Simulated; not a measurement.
# Changing one interface of Ag/SiC/Ag, part 5 of 7

The clean Ag/SiC/Ag junction against two with a changed interface. Both electrodes are Ag fcc(111); the barrier is SiC wurtzite(0001) (whole bilayers). In the first transport cell, after relaxation, the nearest pair of electrode and barrier is Ag–C at 2.20 Å, along the normal, at the lower face and Ag–Si at 2.84 Å, at a slant, at the upper one. Added layers are forced onto the same net, whatever their own spacing. All share a net of side 2.934 Å, which strains the lower electrode by +0.0 % and the barrier by -5.1 %, against typed lattice constants near PBE's. The first steps treat the bulk electrodes alone.

PBE DFT, plane waves, PAW files (the session's first sound run).

So far, transmission at the Fermi level (a spin, zone mean): step 4 (T(E) of the junction, inserted clean, atomic planes in the barrier 8) 0.0291; step 5 (conductance, inserted clean, atomic planes in the barrier 8) 0.0332.

## (7) The open system: T(E), inserted 1 monolayer of Cr at the left face, gap between the electrodes 14.94 Å

This step: PBE DFT, plane waves, PAW files; ballistic transmission by layer matching between semi-infinite leads.

System of this step: Ag/1 monolayer of Cr/SiC/Ag. The cell holds 25 atoms: 16 Ag, 1 Cr, 4 C and 4 Si. Its edges and angles: a = 2.934 Å, b = 2.934 Å, c = 62.486 Å, α = 90.0°, β = 90.0°, γ = 120.0°. Regions: left electrode, 8 atoms (8 Ag); barrier, 9 atoms (1 Cr, 4 C and 4 Si); right electrode, 8 atoms (8 Ag). Vacuum lies along c.

A wide window again for the changed junction, to set beside the clean one.

Input file input.yaml:

```yaml
crystal:
  lattice:
    - [2.934, 0.0, 0.0]
    - [-1.467, 2.5409185347, 0.0]
    - [0.0, 0.0, 62.4863683682]
  atoms:
    - { symbol: Ag, position: [0.66666667, 0.33333333, 0.1120244332] }
    - { symbol: Ag, position: [0.0, 0.0, 0.1503152137] }
    - { symbol: Ag, position: [0.33333333, 0.66666667, 0.1886059942] }
    - { symbol: Ag, position: [0.66666667, 0.33333333, 0.2268967747] }
    - { symbol: Ag, position: [0.0, 0.0, 0.2651875552] }
    - { symbol: Ag, position: [0.33333333, 0.66666667, 0.3034783357] }
    - { symbol: Ag, position: [0.66666667, 0.33333333, 0.3417691162] }
    - { symbol: Ag, position: [0.0, 0.0, 0.380100762] }
    - { symbol: Cr, position: [0.33333333, 0.66666667, 0.4167357891], spin: 3.0 }
    - { symbol: C, position: [0.33333333, 0.66666667, 0.4481324123] }
    - { symbol: Si, position: [0.66666667, 0.33333333, 0.4586388036] }
    - { symbol: C, position: [0.66666667, 0.33333333, 0.4891462274] }
    - { symbol: Si, position: [0.33333333, 0.66666667, 0.4998438948] }
    - { symbol: C, position: [0.33333333, 0.66666667, 0.5302129283] }
    - { symbol: Si, position: [0.66666667, 0.33333333, 0.5409358248] }
    - { symbol: C, position: [0.66666667, 0.33333333, 0.5713771722] }
    - { symbol: Si, position: [0.33333333, 0.66666667, 0.5826871274] }
    - { symbol: Ag, position: [0.66666667, 0.33333333, 0.6191370942] }
    - { symbol: Ag, position: [0.0, 0.0, 0.6582308838] }
    - { symbol: Ag, position: [0.33333333, 0.66666667, 0.6965216643] }
    - { symbol: Ag, position: [0.66666667, 0.33333333, 0.7348124448] }
    - { symbol: Ag, position: [0.0, 0.0, 0.7731032253] }
    - { symbol: Ag, position: [0.33333333, 0.66666667, 0.8113940058] }
    - { symbol: Ag, position: [0.66666667, 0.33333333, 0.8496847863] }
    - { symbol: Ag, position: [0.0, 0.0, 0.8879755668] }
magnetization:
  spin_polarized: true
kpoints:
  mp_grid: { grid: [12, 12, 1] }
scf:
  occupations: { method: fermi_dirac, width: 0.1 }
  max_iter: 150
hamiltonian:
  xc: pbe
output:
  transmission:
    kmesh: [18, 18]
    e_range: [-2.5, 2.5]
    de: 0.1
    leads: [[3, 4], [21, 22]]
  dos: { projected: true, e_range: [-6, 5], de: 0.05 }
  write_potential: true
  write_density: true
  volumetric_format: npy
  elf: true
```

On the command line:

```console
dft run input.yaml --threads 4 --pin off --max-ram 12288MiB --backend cpu --events-out ev --progress --plain --runs-dir out
```

Numbers of over 12 decimals in the logs are rounded to 6 here.

Log:

```text
[...]
Crystal: 25 atoms, lattice volume = 465.839 Å³
Basis set: ecut = 420 eV, 9005 PW (Γ)
Bands: 212, of which v1, the nominal top of the filled ones, is band 175 counted from 1 (174 counted from 0)
Symmetry: 6 space group operations
[...]
k-points: 19 of 144 (time reversal used)
[...]
Starting moments: Σ|m| = 3 μB on 1 of 25 sites
[...]
SCF iter   1: F=—  HF=-128388.893801 eV  |F-HF|=—  |Δ(HF+E_count)|=         —  Δρ=5.64e-2 (↑5.64e-2 ↓4.83e-2)  dr2=5.34e2  dr2_m=1.49e0  M=1.401 μB ∫|m|=1.581 μB  β_m=0.30  ethr=3.10e-3  ⟨swp⟩=6.3  Hψ=32521  notcnv=0  defer=145
[...]
SCF iter  15: F=-128370.969314 eV  HF=-128370.969314 eV  |F-HF|=2.33e-8  |Δ(HF+E_count)|=   6.91e-9  Δρ=6.15e-7 (↑6.15e-7 ↓4.06e-7)  dr2=2.43e-8  dr2_m=3.19e-10  M=2.790 μB ∫|m|=3.069 μB  ethr=2.86e-11  ⟨swp⟩=11.2  Hψ=34676  notcnv=0
SCF 1 converged in 15 iterations: F = -128370.969314 eV  dr2 = 2.43e-8
[...]
transmission: 365 of 3626 steps passed
transmission: 728 of 3626 steps passed
[...]
transmission: 3626 of 3626 steps passed
[...]
SCF converged after 15 iterations
Magnetization: 2.7903 μB (176.3951 up, 173.6049 down)
Absolute magnetization: 3.0718 μB (∫|ρ↑−ρ↓|, with the PAW one-centre terms)
[...]
Per-site moments (μB) at R_I (Å): [(-0.00135516, 1.209282), (-0.00110955, 1.209282), (-0.00144486, 1.209282), (8.10878478417545e-5, 1.209282), (-0.00280579, 1.209282), (0.00171098, 1.209282), (0.00233603, 1.209282), (0.019946, 1.174709), (2.100981, 0.809268), (-0.067179, 0.749395), (0.010622, 0.749395), (0.00134777, 0.751191), (-0.000151996, 0.751191), (0.000741658, 0.751429), (6.574168592806182e-5, 0.751429), (-9.80 [...]
Free energy (F): -128370.969314 eV
[...]
Internal energy: -128370.705949 eV  (E = F + TS)
E sigma→0 (E₀):  -128370.837631 eV
Entropy (-TS):   -0.263365 eV (-10.535 meV/atom)
Fermi energy:    11.507047 eV
[...]
--- Band table (eV; the first three rows and the last of 38) ---
  k-point 0 ↑: bands = [... 171 lower, 10.1813, 10.1813, 10.3326, 10.3326, 10.4170, 10.4170, 10.6885, 10.7115, ... 33 higher]
  k-point 1 ↑: bands = [... 171 lower, 9.9986, 10.0770, 10.1546, 10.1862, 10.3309, 10.4138, 10.5053, 10.5623, ... 33 higher]
  k-point 2 ↑: bands = [... 171 lower, 9.5234, 9.7665, 9.8522, 10.0432, 10.1833, 10.2559, 10.6466, 10.7553, ... 33 higher]
  k-point 18 ↓: bands = [... 171 lower, 14.5196, 14.5697, 14.6150, 14.6165, 14.6528, 14.6758, 14.6840, 14.7685, ... 33 higher]
--- Transmission ---
  basis      : 61 plane waves across, 49 finite elements along
  points     : 37, standing for a mesh of 18 x 18
[...]
channels       : 8.055556e-1 up, 8.055556e-1 down
[...]
slowest decay  : 0.0286 /Å at (0.0556, 0.0000)
[...]
channels       : 8.240741e-1 up, 8.240741e-1 down
[...]
slowest decay  : 0.0794 /Å at (0.0000, 0.0000)
  junction   : crystal 0 to crystal 1, 16.07 to 46.41 Å
    transmission   : 9.855655e-3 up, 8.642255e-3 down
[...]
```

It took 8.2 min on 4 threads of Arm Neoverse V1, shared host; peak memory 4.8 GiB; 32 min of CPU time.

Numbers from this step:

* free energy: -128370.9693 eV
* Fermi energy: 11.51 eV
* magnetization: 2.790 μB
* absolute magnetization: 3.072 μB
* transmission at the Fermi level, spin up: 0.009856
* transmission at the Fermi level, spin down: 0.008642
* potential step in the lower lead: 25.4 meV
* potential step in the upper lead: 36.1 meV

Each spin. Transmission, zone mean against energy, zero at the Fermi level:

```tsv
energy (eV)	transmission, up	transmission, down
-2.50	0.0571	0.117
-2.40	0.0614	0.128
-2.20	0.156	0.135
-2.10	0.198	0.177
-2.00	0.208	0.176
-1.90	0.230	0.205
-1.80	0.186	0.214
-1.70	0.161	0.215
-1.60	0.137	0.123
-1.40	0.0900	0.0243
-1.30	0.0957	0.00636
-1.10	0.0894	0.00736
-1.00	0.107	0.0144
-0.90	0.0900	0.0173
-0.70	0.0472	0.0114
-0.60	0.0432	0.0267
-0.50	0.0449	0.0149
-0.30	0.0415	0.0126
-0.20	0.0229	0.0116
-0.10	0.0178	0.0104
0.00	0.00986	0.00864
0.10	0.0102	0.00775
0.20	0.00431	0.00693
0.30	0.00624	0.00591
0.50	0.00603	0.00462
0.60	0.00862	0.00443
0.70	0.00909	0.00634
0.90	0.00796	0.00741
1.00	0.0104	0.00972
1.10	0.0286	0.0268
1.30	0.00451	0.0280
1.40	0.00352	0.0300
1.60	0.00321	0.0490
1.70	0.00368	0.0198
1.80	0.0359	0.0170
2.00	0.0158	0.0285
2.10	0.0150	0.0232
2.20	0.0282	0.0267
2.40	0.0320	0.0230
2.50	0.0317	0.0214
```

Each spin. The open channels, zone mean by energy, zero at the Fermi level:

```tsv
energy (eV)	lower lead, up	upper lead, up	lower lead, down	upper lead, down
-2.50	0.392	0.392	0.392	0.392
-2.30	0.503	0.466	0.503	0.466
-2.00	0.522	0.522	0.522	0.522
-1.70	0.522	0.522	0.522	0.522
-1.50	0.614	0.559	0.614	0.559
-1.30	0.651	0.651	0.651	0.651
-1.00	0.670	0.670	0.670	0.670
-0.70	0.670	0.670	0.670	0.670
-0.50	0.744	0.744	0.744	0.744
-0.30	0.818	0.818	0.818	0.818
0.00	0.806	0.824	0.806	0.824
0.30	0.806	0.806	0.806	0.806
0.50	0.806	0.806	0.806	0.806
0.70	0.880	0.880	0.880	0.880
1.00	0.880	0.880	0.880	0.880
1.30	0.843	0.843	0.843	0.843
1.50	0.824	0.824	0.824	0.824
1.70	0.815	0.815	0.815	0.815
2.00	0.815	0.815	0.815	0.815
2.30	0.759	0.759	0.759	0.759
2.50	0.741	0.741	0.741	0.741
```

Transmission over k1 and k2. At 0.0000 eV from the Fermi level, spin up.

Ten even steps from '_' (0.000) to '@' (0.123):
```
..__::__________::__..______________
__::==____________==::______________
____________________________________
____________________________________
____________________________________
______________....__________________
____________..%%@@%%..______________
..::________..@@____@@..________::..
____==________%%______%%________==__
....::________..@@____@@..________::
________________..%%@@%%..__________
____________________....____________
____________________________________
____________________________________
____________________________________
________________::==____________==::
..______________..__::__________::__
__..____________..__..____________..
```
Columns: k1 (b1) from -0.5 to 0.444; rows upwards: k2 (b2) from -0.5 to 0.444.

Open channels of the lower lead, spin up over k1 and k2. At 0.0000 eV from the Fermi level, spin up.

Ten even steps from '_' (0.00) to '@' (1.00):
```
@@@@@@@@@@@@@@@@@@@@@@______________
@@@@@@@@@@@@@@@@@@@@@@@@____________
@@@@@@@@@@@@@@@@@@@@@@@@@@__________
@@@@@@@@@@@@@@@@@@@@@@@@@@@@________
@@@@@@@@@@@@@@@@@@@@@@@@@@@@@@______
@@@@@@@@@@@@@@@@@@@@@@@@@@@@@@@@____
@@@@@@@@@@@@@@@@@@@@@@@@@@@@@@@@@@__
@@@@@@@@@@@@@@@@____@@@@@@@@@@@@@@@@
@@@@@@@@@@@@@@@@______@@@@@@@@@@@@@@
@@@@@@@@@@@@@@@@@@____@@@@@@@@@@@@@@
@@__@@@@@@@@@@@@@@@@@@@@@@@@@@@@@@@@
@@____@@@@@@@@@@@@@@@@@@@@@@@@@@@@@@
@@______@@@@@@@@@@@@@@@@@@@@@@@@@@@@
@@________@@@@@@@@@@@@@@@@@@@@@@@@@@
@@__________@@@@@@@@@@@@@@@@@@@@@@@@
@@____________@@@@@@@@@@@@@@@@@@@@@@
@@______________@@@@@@@@@@@@@@@@@@@@
@@@@@@@@@@@@@@@@@@@@@@@@@@@@@@@@@@@@
```
Columns: k1 (b1) from -0.5 to 0.444; rows upwards: k2 (b2) from -0.5 to 0.444.

Transmission over k1 and k2. At 0.0000 eV from the Fermi level, spin dn.

Ten even steps from '_' (0.0000) to '@' (0.0545):
```
______....__....____________________
____________________________________
::..________..________..::__________
__..______..::::..______..__________
________..::======::..______________
::..__..::==++****++==::..__..::____
__..____::==**%%@@%%**==::____..____
________..==**@@____@@**==..________
__________::++%%______%%++::________
__________..==**@@____@@**==..______
______..____::==**%%@@%%**==::____..
::____::..__..::==++****++==::..__..
________________..::======::..______
____________..______..::::..______..
::__________::..________..________..
____________________________________
______________________....__....____
______::____::__________::____::____
```
Columns: k1 (b1) from -0.5 to 0.444; rows upwards: k2 (b2) from -0.5 to 0.444.

Open channels of the lower lead, spin down over k1 and k2. At 0.0000 eV from the Fermi level, spin dn.

Ten even steps from '_' (0.00) to '@' (1.00):
```
@@@@@@@@@@@@@@@@@@@@@@______________
@@@@@@@@@@@@@@@@@@@@@@@@____________
@@@@@@@@@@@@@@@@@@@@@@@@@@__________
@@@@@@@@@@@@@@@@@@@@@@@@@@@@________
@@@@@@@@@@@@@@@@@@@@@@@@@@@@@@______
@@@@@@@@@@@@@@@@@@@@@@@@@@@@@@@@____
@@@@@@@@@@@@@@@@@@@@@@@@@@@@@@@@@@__
@@@@@@@@@@@@@@@@____@@@@@@@@@@@@@@@@
@@@@@@@@@@@@@@@@______@@@@@@@@@@@@@@
@@@@@@@@@@@@@@@@@@____@@@@@@@@@@@@@@
@@__@@@@@@@@@@@@@@@@@@@@@@@@@@@@@@@@
@@____@@@@@@@@@@@@@@@@@@@@@@@@@@@@@@
@@______@@@@@@@@@@@@@@@@@@@@@@@@@@@@
@@________@@@@@@@@@@@@@@@@@@@@@@@@@@
@@__________@@@@@@@@@@@@@@@@@@@@@@@@
@@____________@@@@@@@@@@@@@@@@@@@@@@
@@______________@@@@@@@@@@@@@@@@@@@@
@@@@@@@@@@@@@@@@@@@@@@@@@@@@@@@@@@@@
```
Columns: k1 (b1) from -0.5 to 0.444; rows upwards: k2 (b2) from -0.5 to 0.444.

Projected DOS an atom over height of the atomic layer and energy from the Fermi level. Layers: Ag Ag Ag Ag Ag Ag Ag Ag Cr C Si C Si C Si C Si Ag Ag Ag Ag Ag Ag Ag Ag; projections on atoms miss part of the total, and the computed bands can run out at the top of the range; a column is the mean of 2 neighbouring layers, the last of those left over.

Ten even steps from '_' (0.01 states/eV) to '@' (4.27 states/eV), each cell a mean:
```
__________________________
__________________________
__________________________
__________________________
________..________________
________::________________
________..________________
________..________________
________::________________
________::________________
________::________________
________::________________
________::________________
________::________________
________::....____________
--====....__..____--++++==
%%**##**........::##**##@@
%%######____..__--####**@@
%%%%%%%%________==%%%%%%@@
******%%________==##******
**++****________--********
==****##________--******..
```
Columns: height of the atomic layer (Å) from 8.2 to 55.5 (not evenly spaced); rows upwards: energy from the Fermi level (eV) from -6 to 5.

Spin density in the ca plane at fractional y = 0.667, with atoms of Ag and Cr and C and Si within 0.2 Å of it.

Ten even steps from '0' (-0.1 e/Å³) to '9' (3.2 e/Å³), each cell a mean:
```
00000000000000000000000000000000000000000000
00000000000000000000000000000000000000000000
00000000000000000000000000000000000000000000
00000000000000023200000000000000000000000000
00000000000000049400000000000000000000000000
00000000000000059400000000000000000000000000
00000000000000023200000000000000000000000000
00000000000000000000000000000000000000000000
```
Columns run along c (16.0 Å, from fractional 0.33 to 0.58 of the cell), rows up along a (2.9 Å). Atoms in or near the plane, at fractional coordinates: Cr at (0.42, 0.33), C at (0.45, 0.33), Si at (0.50, 0.33), C at (0.53, 0.33).

ELF in the ca plane at fractional y = 0.667, with atoms of Ag and Cr and C and Si within 0.2 Å of it. It is the smooth field of the valence electrons, not physical close to the nuclei.

Ten even steps from '0' (0.06) to '9' (0.89), each cell a mean:
```
45788510135532456875211123211123321111111111
45788510134432456775211123211123321111111111
24788533578863246886442112111112211112221111
02565247878972014653475211111111111124553111
01212169832662002212498421111111111136875211
00212269831662002113498421111111111136875211
02554248877872014643476211111111111125654111
24788534579963236886442112111112211112331111
```
Columns run along c (16.0 Å, from fractional 0.47 to 0.73 of the cell), rows up along a (2.9 Å). Atoms in or near the plane, at fractional coordinates: Si at (0.50, 0.33), C at (0.53, 0.33), Si at (0.58, 0.33), Ag at (0.70, 0.33).

Electrostatic potential energy in the ca plane at fractional y = 0.667, with atoms of Ag and Cr and C and Si within 0.2 Å of it. With pseudopotentials it is smooth inside the atoms' cores, unlike the true potential.

Ten even steps from '0' (-38 eV) to '9' (14 eV), each cell a mean:
```
68999999999766899876789999999998778999899999
68999999999766899876789999999998778999899999
89998767999878899987899987789998888999877899
99986334799999999999999742358854789998622488
99984112589999999999999521137600389997200166
99974112589999999999999521137500289997200166
99985324799999999999999732258843699998511478
89998667999888999988899976689998888999877899
```
Columns run along c (16.0 Å, from fractional 0.27 to 0.53 of the cell; values clipped at the 3rd and 97th percentile), rows up along a (2.9 Å). Atoms in or near the plane, at fractional coordinates: Ag at (0.30, 0.33), Cr at (0.42, 0.33), C at (0.45, 0.33), Si at (0.50, 0.33).

At the Fermi level the transmission is 0.0099 (up) and 0.0086 (down), as a zone mean for one spin on this coarse mesh. In the worse lead the potential repeats within 36 meV, which the program flags as too much for a lead, so G carries that doubt.

[end of part 5 of 7]

[Logs are printed without paths, hosts, clocks, repeated set-up lines and the standing remarks that a program may print on its own settings, such as how far it seeks lower states.]

[Hosts, paths, dates, database ids (printed as entryN), source tags and the programs' standing remarks are cut or masked in the printed files.]
